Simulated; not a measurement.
# Simulated STM of Ir(100)-p(2x2)-P, hollow site, part 3 of 3

Wanted: filled- and empty-state images of Ir(100)-p(2x2)-P, hollow site.

Plane-wave DFT, PBE, built-in PAW (the session's first sound run).

So far, work function, upper face (eV): step 2 (relaxation) 5.35; step 3 (images and spectra) 5.36.

### Step 4. Another functional: hamiltonian.xc = "lda"

This step: plane-wave DFT, LDA, built-in PAW; Tersoff-Hamann images, but for the change named below.

The geometry is kept and the functional is LDA; other changes against the main runs: but for the change named below files.

Contents of input.yaml:

```yaml
crystal:
  lattice:
    - [5.4305800795, 0.0, 0.0]
    - [0.0, 5.4305800795, 0.0]
    - [0.0, 0.0, 24.406212623]
  atoms:
    - { symbol: Ir, position: [0.25, 0.25, 0.3482719802] }
    - { symbol: Ir, position: [0.25, 0.75, 0.3482719802] }
    - { symbol: Ir, position: [0.75, 0.25, 0.3482719802] }
    - { symbol: Ir, position: [0.75, 0.75, 0.3482719802] }
    - { symbol: Ir, position: [0.0, 0.0, 0.4269404746] }
    - { symbol: Ir, position: [0.0, 0.5, 0.4269404746] }
    - { symbol: Ir, position: [0.5, 0.0, 0.4269404746] }
    - { symbol: Ir, position: [0.5, 0.5, 0.4269404746] }
    - { symbol: Ir, position: [0.25, 0.25, 0.506801017] }
    - { symbol: Ir, position: [0.25, 0.75, 0.507494821] }
    - { symbol: Ir, position: [0.75, 0.25, 0.507494821] }
    - { symbol: Ir, position: [0.75, 0.75, 0.5051041768] }
    - { symbol: Ir, position: [-0.0033047456, -0.0033047456, 0.5855884365] }
    - { symbol: Ir, position: [-0.0033047456, 0.5033047456, 0.5855884365] }
    - { symbol: Ir, position: [0.5033047456, -0.0033047456, 0.5855884365] }
    - { symbol: Ir, position: [0.5033047456, 0.5033047456, 0.5855884365] }
    - { symbol: P, position: [0.25, 0.25, 0.6411855322] }
kpoints:
  mp_grid: { grid: [12, 12, 1] }
hamiltonian:
  xc: lda
scf:
  occupations: { method: fermi_dirac, width: 0.05 }
  convergence: { dr2_threshold: 1.0e-09 }
  n_extra_bands: 33
efield:
  axis: 3
  dipole_correction: true
  ramp_position: 0.97
  ramp_width: 0.06
output:
  band_densities: [{ e_range: [-1.0, 0] }, { e_range: [0, 1.0] }]
  write_potential: true
  write_density: true
  volumetric_format: npy
```

Run with:

```console
> dft run input.yaml --threads 4 --pin off --max-ram 12288MiB --backend cpu --events-out ev --progress --plain --runs-dir out
```

Numbers of over 12 decimals in the logs are rounded to 6 here.

Output:

```text
[...]
Crystal: 17 atoms, lattice volume = 719.768 Å³
Basis set: ecut = 420 eV, 14021 PW (Γ)
Bands: 172, of which v1, the nominal top of the filled ones, is band 139 counted from 1 (138 counted from 0)
Symmetry: 8 space group operations
[...]
k-points: 28 of 144
[...]
SCF iter   1: F=—  HF=-187330.142710 eV  |F-HF|=—  |Δ(HF+E_count)|=         —  Δρ=9.85e-3  dr2=7.07e0  ethr=1.77e-3  p=0.070 e·Å  D=1.77e-2 V/Å  ΔV_dip=-0.43 eV  dr2_dipole=1.57e0  V_vac-E_F(+/−)=5.16/5.59 eV  ⟨swp⟩=8.2  Hψ=21053  notcnv=0  defer=258
[...]
SCF iter  11: F=-187329.941353 eV  HF=-187329.941353 eV  |F-HF|=7.28e-10  |Δ(HF+E_count)|=   1.52e-8  Δρ=2.46e-7  dr2=9.45e-10  ethr=1.00e-12  p=0.044 e·Å  D=1.10e-2 V/Å  ΔV_dip=-0.27 eV  dr2_dipole=1.14e-10  V_vac-E_F(+/−)=5.62/5.88 eV  ⟨swp⟩=17.3  Hψ=22555  notcnv=0
SCF 1 converged in 11 iterations: F = -187329.941353 eV  dr2 = 9.45e-10
[...]
SCF converged after 11 iterations
Free energy (F): -187329.941353 eV
[...]
Internal energy: -187329.774851 eV  (E = F + TS)
E sigma→0 (E₀):  -187329.858102 eV
Entropy (-TS):   -0.166501 eV (-9.794 meV/atom)
Fermi energy:    4.334211 eV
Dipole field:    D = 0.010987 V/Å  (p = 0.043704 e·Å, saw-weighted, corrected)
Work function:   Φ+ = 5.6166 eV   Φ− = 5.8847 eV
[...]
--- Band table (eV; the first three rows and the last of 28) ---
  k-point 0: bands = [... 135 lower, 4.7266, 4.8169, 4.8735, 4.8850, 4.8850, 4.9996, 5.0555, 5.0938, ... 29 higher]
  k-point 1: bands = [... 135 lower, 4.6362, 4.6823, 4.7711, 4.8618, 4.8907, 4.9689, 4.9885, 5.0839, ... 29 higher]
  k-point 2: bands = [... 135 lower, 4.5282, 4.5519, 4.6275, 4.7016, 4.7392, 4.7503, 4.8874, 4.9933, ... 29 higher]
  k-point 27: bands = [... 135 lower, 3.1112, 3.2147, 3.3509, 3.3509, 3.8902, 3.9346, 3.9346, 3.9570, ... 29 higher]
--- Band densities, each state counted as filled ---
  window                                       electrons  max residual (eV)  cut levels
  e_range: [-1, 0]                             20.833333             1.6e-6           0
  e_range: [0, 1]                              21.333333             1.8e-4           0
```

The job ended after 3.3 min (4 threads of Arm Neoverse V1, shared host; peak memory 4.8 GiB; 13 min of CPU time).

This step gave:

```
energy at zero smearing        : -187329.8581 eV
work function, upper face      : 5.617 eV
work function, lower face      : 5.885 eV
dipole along the normal        : 0.04370 e·Å
decay constant at -1 V         : 1.398 Å⁻¹
decay constant at +1 V         : 1.299 Å⁻¹
step between the vacuum levels : -0.2682 eV
```

Tip height over the top atom over a1 and a2. Constant current at the density 8.367e-06 e/Å^3, sample bias -1 V.

Ten even steps from '0' (2.97 Å) to '9' (3.96 Å):
```
34455555443211000112
22334443322110000011
11222222211100000001
00111111100000000000
00000000000000000000
00111111100000000000
11222222211100000001
22334443322110000011
34455555443211000112
45667776654321000123
56778887765421000124
67788988776432101234
67899999876532101235
78899999887542101245
78999999987542101245
78899999887542101245
67899999876532101235
67788988776432101234
56778887765421000124
45667776654321000123
```
Columns: a1 from 0 to 0.95; rows upwards: a2 from 0 to 0.95.

Tip height over the top atom over a1 and a2. Constant current at the density 1.240e-05 e/Å^3, sample bias +1 V.

Ten even steps from '0' (2.89 Å) to '9' (3.99 Å):
```
34555655543210000012
22344444322100000001
11222222211000000000
00011111000000000000
00000000000000000000
00011111000000000000
11222222211000000000
22344444322100000001
34555655543210000012
45667776654321000123
56778887765421000124
67888988876532000235
67899999876542101245
78899999887542101245
78999999987642101246
78899999887542101245
67899999876542101245
67888988876532000235
56778887765421000124
45667776654321000123
```
Columns: a1 from 0 to 0.95; rows upwards: a2 from 0 to 0.95.

The work function comes to 5.62 eV, +0.26 eV from the first level.

### Step 5. Another functional: hamiltonian.xc = "rpbe"

This step: plane-wave DFT, RPBE, built-in PAW; Tersoff-Hamann images, but for the change named below.

The geometry is kept and the functional is RPBE; other changes against the main runs: but for the change named below files.

Changes to input.yaml since step 4:

```diff
@@ -26,3 +26,3 @@
 hamiltonian:
-  xc: lda
+  xc: rpbe
 scf:
```

Output:

```text
[...]
Crystal: 17 atoms, lattice volume = 719.768 Å³
Basis set: ecut = 420 eV, 14021 PW (Γ)
Bands: 172, of which v1, the nominal top of the filled ones, is band 139 counted from 1 (138 counted from 0)
Symmetry: 8 space group operations
[...]
k-points: 28 of 144
[...]
SCF iter   1: F=—  HF=-191932.095910 eV  |F-HF|=—  |Δ(HF+E_count)|=         —  Δρ=9.88e-3  dr2=7.86e0  ethr=1.77e-3  p=0.070 e·Å  D=1.77e-2 V/Å  ΔV_dip=-0.43 eV  dr2_dipole=1.78e0  V_vac-E_F(+/−)=4.76/5.19 eV  ⟨swp⟩=8.0  Hψ=20362  notcnv=0  defer=259
[...]
SCF iter  12: F=-191931.904640 eV  HF=-191931.904640 eV  |F-HF|=2.04e-10  |Δ(HF+E_count)|=  4.95e-10  Δρ=1.04e-7  dr2=1.84e-10  ethr=1.00e-12  p=0.018 e·Å  D=4.63e-3 V/Å  ΔV_dip=-0.11 eV  dr2_dipole=1.09e-11  V_vac-E_F(+/−)=5.26/5.37 eV  ⟨swp⟩=18.8  Hψ=18289  notcnv=0
SCF 1 converged in 12 iterations: F = -191931.904640 eV  dr2 = 1.84e-10
[...]
SCF converged after 12 iterations
Free energy (F): -191931.904640 eV
[...]
Internal energy: -191931.737569 eV  (E = F + TS)
E sigma→0 (E₀):  -191931.821104 eV
Entropy (-TS):   -0.167071 eV (-9.828 meV/atom)
Fermi energy:    4.765242 eV
Dipole field:    D = 0.004629 V/Å  (p = 0.018411 e·Å, saw-weighted, corrected)
Work function:   Φ+ = 5.2603 eV   Φ− = 5.3733 eV
[...]
--- Band table (eV; the first three rows and the last of 28) ---
  k-point 0: bands = [... 135 lower, 5.1578, 5.2507, 5.3029, 5.3158, 5.3158, 5.4303, 5.4777, 5.5220, ... 29 higher]
  k-point 1: bands = [... 135 lower, 5.0697, 5.0980, 5.1919, 5.2921, 5.3187, 5.3945, 5.4276, 5.5121, ... 29 higher]
  k-point 2: bands = [... 135 lower, 4.9694, 4.9726, 5.0581, 5.1199, 5.1725, 5.1776, 5.3199, 5.4300, ... 29 higher]
  k-point 27: bands = [... 135 lower, 3.5423, 3.6424, 3.7882, 3.7882, 4.3347, 4.3694, 4.3694, 4.3966, ... 29 higher]
--- Band densities, each state counted as filled ---
  window                                       electrons  max residual (eV)  cut levels
  e_range: [-1, 0]                             21.000000             4.1e-6           0
  e_range: [0, 1]                              21.333333             1.1e-4           0
```

Wall time 3.4 min (4 threads); peak memory 4.8 GiB.

Numbers from this step:

```
energy at zero smearing        : -191931.8211 eV
work function, upper face      : 5.260 eV
work function, lower face      : 5.373 eV
dipole along the normal        : 0.01841 e·Å
decay constant at -1 V         : 1.352 Å⁻¹
decay constant at +1 V         : 1.248 Å⁻¹
step between the vacuum levels : -0.1130 eV
```

Tip height over the top atom over a1 and a2. Constant current at the density 1.063e-05 e/Å^3, sample bias -1 V.

Values in Å, 12 rows by 16 columns, each cell a mean:
```
3.27 3.36 3.43 3.48 3.49 3.47 3.42 3.35 3.24 3.15 3.07 3.01 3.00 3.02 3.08 3.16
3.11 3.16 3.21 3.24 3.25 3.23 3.20 3.16 3.10 3.05 3.01 2.98 2.97 2.98 3.01 3.06
3.03 3.04 3.06 3.07 3.07 3.07 3.06 3.04 3.02 3.00 2.98 2.96 2.96 2.96 2.98 3.00
3.07 3.10 3.13 3.15 3.16 3.15 3.13 3.10 3.05 3.02 2.99 2.97 2.96 2.97 3.00 3.03
3.21 3.28 3.35 3.39 3.40 3.38 3.34 3.27 3.18 3.11 3.04 3.00 2.99 3.01 3.05 3.12
3.39 3.49 3.57 3.61 3.63 3.61 3.55 3.47 3.35 3.23 3.12 3.04 3.01 3.05 3.13 3.25
3.56 3.67 3.75 3.80 3.82 3.79 3.74 3.65 3.51 3.36 3.21 3.08 3.04 3.10 3.23 3.39
3.65 3.77 3.85 3.90 3.92 3.89 3.84 3.75 3.61 3.45 3.27 3.11 3.05 3.14 3.30 3.48
3.70 3.81 3.90 3.94 3.96 3.94 3.88 3.80 3.65 3.49 3.30 3.13 3.06 3.16 3.33 3.52
3.68 3.79 3.88 3.92 3.94 3.92 3.86 3.78 3.63 3.47 3.29 3.12 3.05 3.15 3.32 3.50
3.60 3.71 3.79 3.84 3.86 3.84 3.78 3.70 3.55 3.40 3.23 3.10 3.04 3.12 3.26 3.43
3.47 3.58 3.66 3.71 3.72 3.70 3.65 3.56 3.43 3.29 3.16 3.06 3.02 3.07 3.18 3.31
```
Columns: a1 from 0 to 0.95; rows upwards: a2 from 0 to 0.95.

Tip height over the top atom over a1 and a2. Constant current at the density 1.583e-05 e/Å^3, sample bias +1 V.

Ten even steps from '0' (2.88 Å) to '9' (4.00 Å):
```
34555655543210000012
23344444332110000011
11222222211000000000
00111111100000000000
00000000000000000000
00111111100000000000
11222222211000000000
23344444332110000011
34555655543210000012
45667776654321000123
56778887765431000134
67888988876532101235
67899999876542101245
78899999887542101245
78999999987642101246
78899999887542101245
67899999876542101245
67888988876532101235
56778887765431000134
45667776654321000123
```
Columns: a1 from 0 to 0.95; rows upwards: a2 from 0 to 0.95.

The work function comes to 5.26 eV, -0.10 eV from the first level.

### Step 6. The same run with other settings

This step: plane-wave DFT, PBE, built-in PAW; Tersoff-Hamann images.

A run with a changed input: it repeats the earlier run that gave the images with kpoints.mp_grid.grid from [12, 12, 1] to [3, 3, 1]; its output block differs too.

Changes to input.yaml since step 5:

```diff
@@ -24,5 +24,5 @@
 kpoints:
-  mp_grid: { grid: [12, 12, 1] }
+  mp_grid: { grid: [3, 3, 1] }
 hamiltonian:
-  xc: rpbe
+  xc: pbe
 scf:
```

Output:

```text
[...]
Crystal: 17 atoms, lattice volume = 719.768 Å³
Basis set: ecut = 420 eV, 14021 PW (Γ)
Bands: 172, of which v1, the nominal top of the filled ones, is band 139 counted from 1 (138 counted from 0)
Symmetry: 8 space group operations
[...]
k-points: 3 of 9
[...]
SCF iter   1: F=—  HF=-191712.633932 eV  |F-HF|=—  |Δ(HF+E_count)|=         —  Δρ=1.00e-2  dr2=8.12e0  ethr=1.77e-3  p=0.070 e·Å  D=1.77e-2 V/Å  ΔV_dip=-0.43 eV  dr2_dipole=2.06e0  V_vac-E_F(+/−)=4.87/5.30 eV  ⟨swp⟩=8.0  Hψ=2234  notcnv=0  defer=31
[...]
SCF iter  13: F=-191712.461716 eV  HF=-191712.461716 eV  |F-HF|=6.69e-10  |Δ(HF+E_count)|=  8.73e-10  Δρ=1.42e-7  dr2=1.80e-10  ethr=1.00e-12  p=0.031 e·Å  D=7.77e-3 V/Å  ΔV_dip=-0.19 eV  dr2_dipole=4.00e-12  V_vac-E_F(+/−)=5.31/5.50 eV  ⟨swp⟩=18.0  Hψ=1982  notcnv=0
SCF 1 converged in 13 iterations: F = -191712.461716 eV  dr2 = 1.80e-10
[...]
SCF converged after 13 iterations
Free energy (F): -191712.461716 eV
[...]
Internal energy: -191712.279592 eV  (E = F + TS)
E sigma→0 (E₀):  -191712.370654 eV
Entropy (-TS):   -0.182123 eV (-10.713 meV/atom)
Fermi energy:    4.664793 eV
Dipole field:    D = 0.007764 V/Å  (p = 0.030883 e·Å, saw-weighted, corrected)
Work function:   Φ+ = 5.3088 eV   Φ− = 5.4983 eV
[...]
--- Band table (eV) ---
  k-point 0: bands = [... 135 lower, 5.0624, 5.1731, 5.2393, 5.2393, 5.2456, 5.3712, 5.4158, 5.4617, ... 29 higher]
  k-point 1: bands = [... 135 lower, 4.5653, 4.6365, 4.8016, 4.8224, 4.8706, 4.9354, 5.0455, 5.3161, ... 29 higher]
  k-point 2: bands = [... 135 lower, 4.1960, 4.2077, 4.2651, 4.3681, 4.5002, 4.5740, 4.6480, 4.7663, ... 29 higher]
--- Band densities, each state counted as filled ---
  window                                       electrons  max residual (eV)  cut levels
  e_range: [-1, 0]                             23.111111             2.6e-6           0
  e_range: [0, 1]                              20.000000             2.9e-5           0
```

Wall time 20 s (4 threads); peak memory 1.8 GiB; 80 s of CPU time.

| quantity | this run | earlier run | difference |
| --- | --- | --- | --- |
| work function, upper face (eV) | 5.309 | 5.361 | -0.052 |
| work function, lower face (eV) | 5.498 | 5.530 | -0.031 |
| dipole along the normal (e·Å) | 0.03088 | 0.02755 | 0.0033 |
| decay constant at -1 V (Å⁻¹) | 1.381 | 1.366 | 0.016 |
| corrugation at -1 V, setpoint from 3.5 Å (Å) | 0.8920 | 1.014 | -0.12 |
| decay constant at +1 V (Å⁻¹) | 1.244 | 1.263 | -0.019 |
| corrugation at +1 V, setpoint from 3.5 Å (Å) | 1.080 | 1.114 | -0.034 |

What moves beyond 0.01 in its unit (for the dipole 0.5 % and 5e-5 e·Å, for corrugations under 0.1 Å a tenth of their size): dipole along the normal (+0.00334 e·Å), corrugation at -1 V, setpoint from 3.5 Å (-0.122 Å), work function, upper face (-0.0519 eV), corrugation at +1 V, setpoint from 3.5 Å (-0.0342 Å) and work function, lower face (-0.0314 eV), among others.

The change shows in the results, which are not taken further.

### Step 7. Varying the input

Another changed input: it repeats the earlier run that gave the images with scf.occupations.method from fermi_dirac to gaussian and scf.occupations.width from 0.05 to 0.025; its output block differs too.

Changes to input.yaml since step 6:

```diff
@@ -24,3 +24,3 @@
 kpoints:
-  mp_grid: { grid: [3, 3, 1] }
+  mp_grid: { grid: [12, 12, 1] }
 hamiltonian:
@@ -28,3 +28,3 @@
 scf:
-  occupations: { method: fermi_dirac, width: 0.05 }
+  occupations: { method: gaussian, width: 0.025 }
   convergence: { dr2_threshold: 1.0e-09 }
```

Output:

```text
[...]
Crystal: 17 atoms, lattice volume = 719.768 Å³
Basis set: ecut = 420 eV, 14021 PW (Γ)
Bands: 172, of which v1, the nominal top of the filled ones, is band 139 counted from 1 (138 counted from 0)
Symmetry: 8 space group operations
[...]
k-points: 28 of 144
[...]
SCF iter   1: F=—  HF=-191712.957100 eV  |F-HF|=—  |Δ(HF+E_count)|=         —  Δρ=1.02e-2  dr2=8.29e0  ethr=1.77e-3  p=0.070 e·Å  D=1.77e-2 V/Å  ΔV_dip=-0.43 eV  dr2_dipole=1.76e0  V_vac-E_F(+/−)=4.83/5.26 eV  ⟨swp⟩=8.0  Hψ=20020  notcnv=0  defer=333
[...]
SCF iter  11: F=-191712.726314 eV  HF=-191712.726314 eV  |F-HF|=2.33e-10  |Δ(HF+E_count)|=   2.91e-9  Δρ=1.92e-7  dr2=4.46e-10  ethr=1.00e-12  p=0.028 e·Å  D=6.96e-3 V/Å  ΔV_dip=-0.17 eV  dr2_dipole=4.82e-11  V_vac-E_F(+/−)=5.36/5.53 eV  ⟨swp⟩=18.8  Hψ=22110  notcnv=0
SCF 1 converged in 11 iterations: F = -191712.726314 eV  dr2 = 4.46e-10
[...]
SCF converged after 11 iterations
Free energy (F): -191712.726314 eV
[...]
Internal energy: -191712.719980 eV  (E = F + TS)
E sigma→0 (E₀):  -191712.723147 eV
Entropy (-TS):   -0.006333 eV (-0.373 meV/atom)
Fermi energy:    4.654926 eV
Dipole field:    D = 0.006964 V/Å  (p = 0.027701 e·Å, saw-weighted, corrected)
Work function:   Φ+ = 5.3618 eV   Φ− = 5.5318 eV
[...]
--- Band table (eV; the first three rows and the last of 28) ---
  k-point 0: bands = [... 135 lower, 5.0409, 5.1302, 5.1874, 5.1997, 5.1997, 5.3157, 5.3655, 5.4081, ... 29 higher]
  k-point 1: bands = [... 135 lower, 4.9525, 4.9848, 5.0789, 5.1777, 5.2044, 5.2812, 5.3080, 5.3994, ... 29 higher]
  k-point 2: bands = [... 135 lower, 4.8496, 4.8587, 4.9436, 5.0090, 5.0573, 5.0637, 5.2041, 5.3113, ... 29 higher]
  k-point 27: bands = [... 135 lower, 3.4258, 3.5284, 3.6716, 3.6716, 4.2170, 4.2532, 4.2532, 4.2807, ... 29 higher]
--- Band densities, each state counted as filled ---
  window                                       electrons  max residual (eV)  cut levels
  e_range: [-1, 0]                             20.833333             2.5e-6           0
  e_range: [0, 1]                              21.222222             3.4e-4           0
```

Elapsed: 3.2 min, on 4 threads; peak memory 4.8 GiB.

Numbers from this step:

* energy at zero smearing: -191712.7231 eV
* work function, upper face: 5.362 eV
* work function, lower face: 5.532 eV
* dipole along the normal: 0.02770 e·Å
* decay constant at -1 V: 1.366 Å⁻¹
* decay constant at +1 V: 1.264 Å⁻¹
* step between the vacuum levels: -0.1700 eV

Tip height over the top atom over a1 and a2. Constant current at the density 9.434e-06 e/Å^3, sample bias -1 V.

Ten even steps from '0' (2.95 Å) to '9' (3.97 Å):
```
34455555443211000112
22344444322110000011
11222222211100000001
00111111100000000000
00000000000000000000
00111111100000000000
11222222211100000001
22344444322110000011
34455555443211000112
45667776654321000123
56778887765421000124
67888988876432101234
67899999876542101245
78899999887542101245
78999999987542101245
78899999887542101245
67899999876542101245
67888988876432101234
56778887765421000124
45667776654321000123
```
Columns: a1 from 0 to 0.95; rows upwards: a2 from 0 to 0.95.

Tip height over the top atom over a1 and a2. Constant current at the density 1.408e-05 e/Å^3, sample bias +1 V.

Ten even steps from '0' (2.88 Å) to '9' (4.00 Å):
```
34555655543210000012
23344444332100000001
11222222211000000000
00111111100000000000
00000000000000000000
00111111100000000000
11222222211000000000
23344444332100000001
34555655543210000012
45667776654321000123
56778887765431000134
67888988876532101235
67899999876542101245
78899999887542101245
78999999987642101246
78899999887542101245
67899999876542101245
67888988876532101235
56778887765431000134
45667776654321000123
```
Columns: a1 from 0 to 0.95; rows upwards: a2 from 0 to 0.95.

| quantity | this run | earlier run | difference |
| --- | --- | --- | --- |
| work function, upper face (eV) | 5.362 | 5.361 | 0.0011 |
| work function, lower face (eV) | 5.532 | 5.530 | 0.0020 |
| dipole along the normal (e·Å) | 0.02770 | 0.02755 | 1.5e-4 |
| decay constant at -1 V (Å⁻¹) | 1.366 | 1.366 | 5.8e-4 |
| corrugation at -1 V, setpoint from 3.5 Å (Å) | 1.012 | 1.014 | -0.0023 |
| decay constant at +1 V (Å⁻¹) | 1.264 | 1.263 | 5.3e-4 |
| corrugation at +1 V, setpoint from 3.5 Å (Å) | 1.116 | 1.114 | 0.0020 |

What moves beyond 0.01 in its unit (for the dipole 0.5 % and 5e-5 e·Å, for corrugations under 0.1 Å a tenth of their size): dipole along the normal (+0.000154 e·Å).

### Step 8. Outcome

```yaml
work_function: 5.36 eV
filled_states_sample_bias_minus_0p3_v_setpoint_the_mean_density_at_3p5_a: corrugation 1.1 Å, highest over P
filled_states_sample_bias_minus_1_v_setpoint_the_mean_density_at_3p5_a: corrugation 1.0 Å, highest over P
filled_states_sample_bias_minus_2_v_setpoint_the_mean_density_at_3p5_a: corrugation 0.94 Å, highest over P
empty_states_sample_bias_plus_0p3_v_setpoint_the_mean_density_at_3p5_a: corrugation 1.3 Å, highest over P
empty_states_sample_bias_plus_1_v_setpoint_the_mean_density_at_3p5_a: corrugation 1.1 Å, highest over P
empty_states_sample_bias_plus_2_v_setpoint_the_mean_density_at_3p5_a: corrugation 0.99 Å, highest over P
```

In words: The bright spots lie over P in the filled states and over P in the empty states, with corrugations from 0.94 to 1.3 Å. Between 3 and 5 Å the density falls as exp(−2κz) with κ from 1.18 to 1.39 Å⁻¹, so the current drops by a factor of 11 to 16 per ångström. The Tersoff-Hamann model takes an s-wave tip and leaves out forces between tip and sample. The in-plane cell was held at the value typed in, not relaxed. Spin-orbit coupling is left out, which matters for the bands of elements this heavy.

[Logs are printed without paths, hosts, clocks, repeated set-up lines and the standing remarks that a program may print on its own settings, such as how far it seeks lower states.]

[Hosts, paths, dates, database ids (printed as entryN), source tags and the programs' standing remarks are cut or masked in the printed files.]
